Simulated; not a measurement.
Entries from a set of simulations; values are calculated unless marked as measured.

### Zr2SbSN (built on the sites of a database entry of Zr2SN2): relaxing the cell for a phonon run

Symmetry: P3m1, No. 156, trigonal system. Conventional cell: a = 3.451 Å, b = 3.451 Å, c = 9.054 Å, α = 90.00°, β = 90.00°, γ = 120.00°. Nearest to Zr lie 3 N at 2.04 Å and 3 S at 2.86 Å. Nearest to Zr lie 3 S at 2.58 Å. Nearest to S lie 6 Zr at 2.58 to 2.86 Å. Nearest to Sb lie 3 Zr at 2.99 Å. Nearest to N lie 3 Zr at 2.04 Å. Farther neighbours and most contacts between anions are not listed.

| Quantity | Value |
| --- | --- |
| method | DFT PBEsol, scalar-relativistic, plane waves, PseudoDojo norm-conserving pseudopotentials |
| program | unnamed code |
| settings of one run | cutoff 1142.88 eV, 12×12×4 k-mesh, Methfessel-Paxton occupations, smearing width 0.2 eV, PAW set nc |
| cost | 4 runs, 5.6 min in all on 4 threads of Arm Neoverse V1, shared host (the runs of this entry) |
| notes | The structure was built from a prototype and need not be the compound’s stable phase. Spin-orbit coupling is left out, which can matter for the heavy elements here. The starting cell was built on a prototype and not taken from a measurement, so the phase need not exist. |
| space group after relaxation (within 0.01 Å) | P3m1 |
| lattice constant a | 3.451 Å |
| lattice constant b | 3.451 Å |
| lattice constant c | 9.054 Å |
| volume per atom | 18.7 Å³ |

The largest force component left is 0.72 meV/Å and the pressure is 0.003 GPa, within the tolerances set. The cell now holds 18.68 Å³/atom. The relaxation keeps the symmetry of its start, so it says nothing on stability against lower symmetry.

[Hosts, paths, dates, database ids (printed as entryN), source tags and the programs' standing remarks are cut or masked in the printed files.]
